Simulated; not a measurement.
## Tc of ScSiB in the AlB2 type from its phonons

Aim: the phonon-mediated transition temperature of ScSiB in the AlB2 type at ambient pressure, over a range of μ*. The cell shown first is a relaxed one, from steps not shown here.

Program: an electronic-structure code. Level of theory: DFT PBE, scalar-relativistic, plane waves, PAW; PAW set soft_1. Results are calculated unless marked as measured.

The structure was built from a prototype and need not be the compound's stable phase.

## 1. The cell after earlier relaxation steps

The structure is hexagonal, space group P-6m2 (No. 187). The conventional cell has a = 3.477 Å, b = 3.477 Å, c = 3.739 Å, α = 90.00°, β = 90.00°, γ = 120.00°. Nearest to Sc lie 6 B at 2.74 Å and 6 Si at 2.74 Å. Nearest to B lie 3 Si at 2.01 Å and 6 Sc at 2.74 Å. Nearest to Si lie 3 B at 2.01 Å and 6 Sc at 2.74 Å. Farther neighbours are not listed.

## 2. Coupling and resistivity: q 3×3×2, k 9×9×6, scattering 12×12×8

The run that gives the couplings also evaluates McMillan's and Allen and Dynes's formulas and, where asked, the Eliashberg equations, over a range of μ*.

Contents of input.yaml:

```yaml
crystal:
  lattice:
    - [3.4767472544, 0.0, 0.0]
    - [-1.7383736272, 3.0109514449, 0.0]
    - [0.0, 0.0, 3.738589234]
  atoms:
    - { symbol: Sc, position: [0.0, 0.0, 0.0] }
    - { symbol: B, position: [0.3333333333, 0.6666666667, 0.5] }
    - { symbol: Si, position: [0.6666666667, 0.3333333333, 0.5] }
kpoints:
  mp_grid: { grid: [9, 9, 6] }
hamiltonian:
  xc: pbe
  pseudopotentials: { kind: paw, paw: { folder: soft_1 } }
scf:
  occupations: { method: methfessel_paxton, width: 0.2 }
output:
  eigenvalues: true
phonons:
  method: dfpt
  qmesh: [3, 3, 2]
  temperatures: { t_max: 1000, t_step: 50 }
  qpath:
    path:
      - [[0.0, 0.0, 0.0], [0.5, 0.0, 0.0], [0.33333333, 0.33333333, 0.0], [0.0, 0.0, 0.0], [0.0, 0.0, 0.5], [0.5, 0.0, 0.5], [0.33333333, 0.33333333, 0.5], [0.0, 0.0, 0.5]]
      - [[0.5, 0.0, 0.5], [0.5, 0.0, 0.0]]
      - [[0.33333333, 0.33333333, 0.5], [0.33333333, 0.33333333, 0.0]]
    npoints: 10
  electrical_resistivity:
    mesh: [12, 12, 8]
    temperatures: [20.0, 50.0, 77.0, 100.0, 150.0, 200.0, 300.0, 400.0, 600.0, 800.0]
  superconductivity: { mesh: [12, 12, 8] }
```

Started as:

```sh
> dft run input.yaml --threads 4 --pin off --max-ram 12288MiB --backend cpu --events-out ev --progress --plain --runs-dir out
```

Numbers of over 12 decimals in the logs are rounded to 6 here.

Log:

```text
Warning: phonons: the dynamical matrix that this run interpolates holds no multipole term above the dipole-dipole one, and a site of this crystal is no centre of inversion, so its interpolated transverse optical and acoustic branches and sound speeds can stay off near Gamma, and the density of states and the thermodynamics with them. What a run solves at a wave vector of phonons.qpoints, Gamma apart, where the deck admits one, is free of this, and under fd what a larger phonons.supercell samples
Engine: dft, x86_64-unknown-linux-gnu
Pseudopotentials: kind: paw
Pseudopotential: Sc, paw, valence charge 11, recommended cutoff 420 eV (normal), soft_1/Sc.paw
Pseudopotential: B, paw, valence charge 3, recommended cutoff 420 eV (normal), soft_1/B.paw
Pseudopotential: Si, paw, valence charge 4, recommended cutoff 420 eV (normal), soft_1/Si.paw
Functional definition: PBE
  parameter kappa = 0.804
  parameter beta = 0.066725
  exchange = pbe_x(kappa = kappa, mu = beta*pi^2/3)
  correlation = pbe_c(beta = beta)
Crystal: 3 atoms, lattice volume = 39.137 Å³
Basis set: ecut = 420 eV, 775 PW (Γ), exchange–correlation on 48×48×50 points (8 copies of the dense FFT grid, shifted against one another)
Bands: 13, of which v1, the nominal top of the filled ones, is band 9 counted from 1 (8 counted from 0)
Symmetry: 12 space group operations
k-points: 48 of 486 (time reversal used)
Non-local potential: Sc, projectors of the file, l = 0: 3, l = 1: 2, l = 2: 3, l = 3: 1
Non-local potential: B, projectors of the file, l = 0: 2, l = 1: 2, l = 2: 1
Non-local potential: Si, projectors of the file, l = 0: 2, l = 1: 2, l = 2: 1
PAW form: soft (Blöchl's): semilocal exchange-correlation on the pseudo side does not see the compensation charge
PAW one-centre angular grid: Sc, 590 points (default); XC on 64 Gauss nodes
PAW one-centre angular grid: B, 110 points (default); XC on 64 Gauss nodes
PAW one-centre angular grid: Si, 110 points (default); XC on 64 Gauss nodes
Initial density: superposition of atomic densities (chi_scale 0.1, normalization cell, long waves kept (reshape's long-wave potential 0.00 eV rms))
Initial wavefunctions: pseudopotential atomic-orbital guess
Functional: x = pbe(κ = 0.804, μ = 0.219515), c = pbe(β = 0.066725)
SCF iter   1: F=—  HF=-2929.915390 eV  |F-HF|=—  |Δ(HF+E_count)|=         —  Δρ=4.95e-2  dr2=1.44e0  ethr=3.10e-3  ⟨swp⟩=5.0  Hψ=3649  notcnv=0
preconditioner: auto → none  [metal: Δε(μ)=0.032 eV  Ē_g=8.077 eV  σ=0.200 eV  W_gap=0.13  n_scr=8 (ndim 8)  ℏωp=18.8 eV  f_vac=0.000  D(μ)=0.54/eV (n_scr^D=0)  sad-step TF]
SCF iter   2: F=—  HF=-2929.583382 eV  |F-HF|=—  |Δ(HF+E_count)|=   3.32e-1  S|Δr|=    0.00e0  Δρ=2.30e-2  dr2=2.50e-1  ethr=3.10e-3  ⟨swp⟩=2.2  Hψ=1257  notcnv=0
SCF iter   3: F=—  HF=-2929.517367 eV  |F-HF|=—  |Δ(HF+E_count)|=   6.60e-2  S|Δr|=    0.00e0  Δρ=6.22e-3  dr2=2.46e-2  ethr=1.39e-3  ⟨swp⟩=2.0  Hψ=1051  notcnv=0
SCF iter   4: F=—  HF=-2929.512186 eV  |F-HF|=—  |Δ(HF+E_count)|=   5.18e-3  S|Δr|=    0.00e0  Δρ=2.39e-3  dr2=3.13e-3  ethr=1.37e-4  ⟨swp⟩=2.5  Hψ=1146  notcnv=0
SCF iter   5: F=—  HF=-2929.511418 eV  |F-HF|=—  |Δ(HF+E_count)|=   7.68e-4  S|Δr|=    0.00e0  Δρ=3.79e-4  dr2=4.75e-5  ethr=1.74e-5  ⟨swp⟩=2.6  Hψ=1141  notcnv=0
SCF iter   6: F=—  HF=-2929.511446 eV  |F-HF|=—  |Δ(HF+E_count)|=   2.82e-5  S|Δr|=    0.00e0  Δρ=4.11e-5  dr2=5.67e-7  ethr=2.64e-7  ⟨swp⟩=2.2  Hψ=899  notcnv=0
SCF iter   7: F=—  HF=-2929.511449 eV  |F-HF|=—  |Δ(HF+E_count)|=   3.37e-6  S|Δr|=    0.00e0  Δρ=3.65e-6  dr2=6.46e-9  ethr=3.15e-9  ⟨swp⟩=2.8  Hψ=1062  notcnv=0
SCF iter   8: F=—  HF=-2929.511449 eV  |F-HF|=—  |Δ(HF+E_count)|=   1.95e-9  S|Δr|=    0.00e0  Δρ=1.04e-6  dr2=1.95e-10  ethr=3.59e-11  ⟨swp⟩=2.0  Hψ=914  notcnv=0
SCF iter   9: F=-2929.511449 eV  HF=-2929.511449 eV  |F-HF|=0.00e0  |Δ(HF+E_count)|=  4.37e-11  S|Δr|=    0.00e0  Δρ=8.52e-8  dr2=1.26e-12  ethr=1.00e-12  ⟨swp⟩=5.7  Hψ=2448  notcnv=0
SCF 1 converged in 9 iterations: F = -2929.511449 eV  dr2 = 1.26e-12
  greatest PAW one-centre occupation: 0.998 electrons in one spin orbital (limit 2), on the Sc atom at site 0 (counted from 0), in its partial waves of l = 0
Initial density: read from a saved state, or passed on in memory by an earlier SCF of this step, an earlier step, the calling program or the single point that the run made first
iter 1 solved again at ethr=5.14e-8 eV; its pass at ethr=3.10e-3 eV (dr2=9.26e-6 eV) is discarded
[...]
eigensolver tolerance schedule: the retry pair's looser diagonalisation over-reported the residual by 864821.73 of it (diagonalisation noise at an unbounded share of the residual, at the tolerance the schedule requests for it); recorded, not acted on — ethr = c·dr2/N_el stays at c = 1.0e-1
preconditioner: auto → none  [metal: Δε(μ)=0.075 eV  Ē_g=7.687 eV  σ=0.200 eV  W_gap=0.31  n_scr=8 (ndim 8)  ℏωp=18.8 eV  f_vac=0.000  D(μ)=0.46/eV (n_scr^D=0)]
[...]
SCF iter   3: F=-2929.511449 eV  HF=-2929.511449 eV  |F-HF|=4.55e-13  |Δ(HF+E_count)|=  3.64e-12  S|Δr|=    0.00e0  Δρ=9.71e-8  dr2=1.66e-12  ethr=1.00e-12  ⟨swp⟩=1.3  Hψ=1571  notcnv=0
SCF 2 converged in 3 iterations: F = -2929.511449 eV  dr2 = 1.66e-12
phonons: the bands overlap, so this run is a metal and interpolates without the dipole-dipole term. If the crystal is really an insulator or semiconductor, its LO-TO splitting is missing
NSCF: frozen V_eff on 48 k-points
NSCF: frozen V_eff on 100 k-points
DFPT response loops at q = (0, 0, 0) (fractional): preconditioner auto → Kerker (q_TF=auto, 2.397 Å⁻¹) (partly filled bands, converged f_vac=0.000); β = 1.00, the filter's whole step (`scf.mixing.beta` (0.50) is not read by the response loops under this deck's `scf.mixing.preconditioner`; to damp them name `kerker` or `kerker_dos`, under which they read `scf.mixing.beta`, and type it under 1.00, their step now; both keys bind the ground state too); Broyden in place of MSR1
NSCF: frozen V_eff on 200 k-points
DFPT response loops at q = (0, 0, -0.5) (fractional): mixed as the last ones told, above
NSCF: frozen V_eff on 360 k-points
DFPT response loops at q = (0, 0.333333, 0) (fractional): mixed as the last ones told, above
NSCF: frozen V_eff on 360 k-points
DFPT response loops at q = (0, 0.333333, -0.5) (fractional): mixed as the last ones told, above
NSCF: frozen V_eff on 360 k-points
DFPT response loops at q = (0.333333, 0.333333, 0) (fractional): mixed as the last ones told, above
NSCF: frozen V_eff on 360 k-points
DFPT response loops at q = (0.333333, 0.333333, -0.5) (fractional): mixed as the last ones told, above
[...]
150.00      7.1151e0              no      5.0802e0      5.0802e0      1.1185e1        8.0309e0          7.0369e0
    200.00      1.2139e1              no      8.6307e0      8.6306e0      1.9157e1        1.3084e1          1.1999e1
    300.00      2.2145e1              no      1.5699e1      1.5699e1      3.5035e1        2.3301e1          2.1866e1
    400.00      3.1700e1              no      2.2367e1      2.2367e1      5.0367e1        3.3384e1          3.1268e1
    600.00      4.9437e1              no      3.4392e1      3.4392e1      7.9525e1        5.3287e1          4.8676e1
    800.00      6.5800e1              no      4.5143e1      4.5143e1      1.0711e2        7.3844e1          6.4700e1
  mean free path at 20 K (of a tensor a third of its trace): 736642 nm by what each carries, 279290 by the Fermi surface alone
  Hall coefficient in a weak field at 20 K (a third of the trace): -5.638e-9 m³/C (how far it moves between the two finest meshes is not known); by each state's relaxation time: -4.845e-9 m³/C; by a constant relaxation time: -2.205e-9 m³/C
  mean free path at 50 K (of a tensor a third of its trace): 3111 nm by what each carries, 2127 by the Fermi surface alone
  Hall coefficient in a weak field at 50 K (a third of the trace): -3.233e-9 m³/C (how far it moves between the two finest meshes is not known); by each state's relaxation time: -3.329e-9 m³/C; by a constant relaxation time: -2.198e-9 m³/C
  mean free path at 77 K (of a tensor a third of its trace): 465 nm by what each carries, 343 by the Fermi surface alone
  Hall coefficient in a weak field at 77 K (a third of the trace): -2.452e-9 m³/C (how far it moves between the two finest meshes is not known); by each state's relaxation time: -2.462e-9 m³/C; by a constant relaxation time: -2.195e-9 m³/C
  mean free path at 100 K (of a tensor a third of its trace): 189 nm by what each carries, 146 by the Fermi surface alone
  Hall coefficient in a weak field at 100 K (a third of the trace): -2.126e-9 m³/C (how far it moves between the two finest meshes is not known); by each state's relaxation time: -2.103e-9 m³/C; by a constant relaxation time: -2.194e-9 m³/C
  mean free path at 150 K (of a tensor a third of its trace): 64.8 nm by what each carries, 54.0 by the Fermi surface alone
  Hall coefficient in a weak field at 150 K (a third of the trace): -1.832e-9 m³/C (how far it moves between the two finest meshes is not known); by each state's relaxation time: -1.775e-9 m³/C; by a constant relaxation time: -2.194e-9 m³/C
  mean free path at 200 K (of a tensor a third of its trace): 36.8 nm by what each carries, 31.7 by the Fermi surface alone
  Hall coefficient in a weak field at 200 K (a third of the trace): -1.722e-9 m³/C (how far it moves between the two finest meshes is not known); by each state's relaxation time: -1.653e-9 m³/C; by a constant relaxation time: -2.194e-9 m³/C
  mean free path at 300 K (of a tensor a third of its trace): 19.7 nm by what each carries, 17.4 by the Fermi surface alone
  Hall coefficient in a weak field at 300 K (a third of the trace): -1.658e-9 m³/C (how far it moves between the two finest meshes is not known); by each state's relaxation time: -1.580e-9 m³/C; by a constant relaxation time: -2.192e-9 m³/C
  mean free path at 400 K (of a tensor a third of its trace): 13.7 nm by what each carries, 12.2 by the Fermi surface alone
  Hall coefficient in a weak field at 400 K (a third of the trace): -1.665e-9 m³/C (how far it moves between the two finest meshes is not known); by each state's relaxation time: -1.578e-9 m³/C; by a constant relaxation time: -2.182e-9 m³/C
  mean free path at 600 K (of a tensor a third of its trace): 8.87 nm by what each carries, 7.88 by the Fermi surface alone
  Hall coefficient in a weak field at 600 K (a third of the trace): -1.723e-9 m³/C (how far it moves between the two finest meshes is not known); by each state's relaxation time: -1.610e-9 m³/C; by a constant relaxation time: -2.134e-9 m³/C
  mean free path at 800 K (of a tensor a third of its trace): 6.72 nm by what each carries, 5.96 by the Fermi surface alone
  Hall coefficient in a weak field at 800 K (a third of the trace): -1.739e-9 m³/C (how far it moves between the two finest meshes is not known); by each state's relaxation time: -1.601e-9 m³/C; by a constant relaxation time: -2.034e-9 m³/C
  the resistivity times a path that all electrons share, by the Fermi surface of the deck's mesh alone (a third of the trace): 3.658e-15 Ω·m²
  not converged in the mesh (λ; λ_tr; the resistivity at 20 K by 100.00 %; the resistivity at 50 K by 67.04 %; the resistivity at 77 K by 56.99 %; the resistivity at 100 K by 52.46 %; the resistivity at 150 K by 48.29 %; the resistivity at 200 K by 46.08 %; the resistivity at 300 K by 44.64 %; the resistivity at 400 K by 44.95 %; the resistivity at 600 K by 43.27 %; the resistivity at 800 K by 40.83 %): between neigh [...]
  vibrations of 18 cells: unjudged by the run; compare a larger repeat
  the changes of the potential over all sites missed a rigid shift's by 0.00 % (the site terms' by 0.04 %)
  between the force constants' wavevectors the phonons are obtained by Fourier interpolation alone: along a vector of fewer than three repeats the shortest translation of the supercell is 7.477 Å, and under 7.500 Å the phonon self-energy is left out by default: enlarge phonons.supercell (under dfpt, phonons.qmesh)
--- Superconductivity: potentials and phonons of a 3×3×2 supercell ---
           mesh         λ    ħω_log (meV)  μ* declared at (meV)
        12×12×8    0.1633          33.561               44.717
          6×6×4    0.1495          35.427               43.018
  λ by the species' shares of the modes' patterns: Sc 0.0705, B 0.0471, Si 0.0457
  with the Fermi level up to 91.5 meV (the hardest mode) off, states and modes as they are: density of states 0.1795 to 0.2495 /eV of one spin and cell, λ 0.1138 to 0.1788
  transition temperature on the deck's mesh (K), isotropic and anisotropic, restricted to the Fermi surface (FSR) and over the full bandwidth (FBW), and the last with the density of states resolved in a narrower window:
        μ*   McMillan   Allen–Dynes      iso. FSR      iso. FBW    aniso. FSR    aniso. FBW  narrow window
      0.08      0.000         0.000    none_found    none_found    none_found    none_found     none_found
      0.10      0.000         0.000    none_found    none_found    none_found    none_found     none_found
      0.12      0.000         0.000    none_found    none_found    none_found    none_found     none_found
      0.13      0.000         0.000    none_found    none_found    none_found    none_found     none_found
      0.14      0.000         0.000    none_found    none_found    none_found    none_found     none_found
      0.16          -             -    none_found    none_found    none_found    none_found     none_found
      0.20          -             -    none_found    none_found    none_found    none_found     none_found
  none_found: no transition down to 0.1 K
  isotope coefficients −∂ln Tc/∂ln M under μ* = 0.13, the force constants as they are, of the isotropic transitions restricted to the Fermi surface and over the full bandwidth: Sc - and -, B - and -, Si - and -
  not converged in the mesh (λ): between neighbouring meshes, the two finest first, λ moves by 8.47 % and the anisotropic transition temperature over the full bandwidth at μ* = 0.13 by nothing (neither mesh has one); converged means that the two finest part by at most 2.00 % and 5.00 %
  vibrations of 18 cells: unjudged by the run; compare a larger repeat
  the changes of the potential over all sites missed a rigid shift's by 0.00 % (the site terms' by 0.04 %)
  between the force constants' wavevectors the phonons are obtained by Fourier interpolation alone: along a vector of fewer than three repeats the shortest translation of the supercell is 7.477 Å, and under 7.500 Å the phonon self-energy is left out by default: enlarge phonons.supercell (under dfpt, phonons.qmesh)
[key lines of the parts left out:]
SCF converged after 9 iterations
Free energy (F): -2929.511449 eV
Fermi energy:    12.231489 eV
```

Elapsed: 65 s, on 4 threads of INTEL XEON PLATINUM 8581C at 2.10GHz (Emerald Rapids), shared host; peak memory 0.73 GiB.

In the SCF lines HF is the Harris–Foulkes energy and dr2 the Hartree energy of the density residual, in eV; the loop may stop once dr2 is under the threshold and the program's other checks hold. Hψ counts applications of the Hamiltonian.

Numbers from this step:

* volume per atom: 13.05 Å³/atom
* metallic on mesh: yes
* gap on the k-mesh: 0 eV
* zero point energy: 0.2099 eV/cell
* share of imaginary modes in the plain interpolation between solved wavevectors: 0
* highest frequency, solved or plainly interpolated: 738.4 cm⁻¹
* Debye temperature (second moment): 783 K
* resistivity at 300 K: 22.14 μΩ cm, mean of the axes
* coupling constant λ: 0.1633
* density of states at the Fermi level: 0.2485 states/eV a spin and cell
* log mean phonon energy ħω_log: 33.56 meV
* transport coupling constant λ_tr: 0.1756, 0.1756, 0.1775 (xx, yy, zz)
* Drude plasma energy: 3.167, 3.167, 2.167 eV (xx, yy, zz)
* resistivity times mean free path: 29.78, 29.78, 50.18 × 10⁻¹⁶ Ω m² (xx, yy, zz)
* second-moment phonon energy ħω₂: 44.72 meV

An empty cell: under 1 mK by a formula, or no transition down to the floor of the Eliashberg search. Transition temperatures:

| μ* | McMillan Tc (K) | Allen–Dynes Tc (K) |
| --- | --- | --- |
| 0.08 | - | - |
| 0.1 | - | - |
| 0.12 | - | - |
| 0.13 | - | - |
| 0.14 | - | - |
| 0.16 | - | - |
| 0.2 | - | - |

[end of part 1 of 2]

[Logs are printed without paths, hosts, clocks, repeated set-up lines and the standing remarks that a program may print on its own settings, such as how far it seeks lower states.]

[Hosts, paths, dates, database ids (printed as entryN), source tags and the programs' standing remarks are cut or masked in the printed files.]
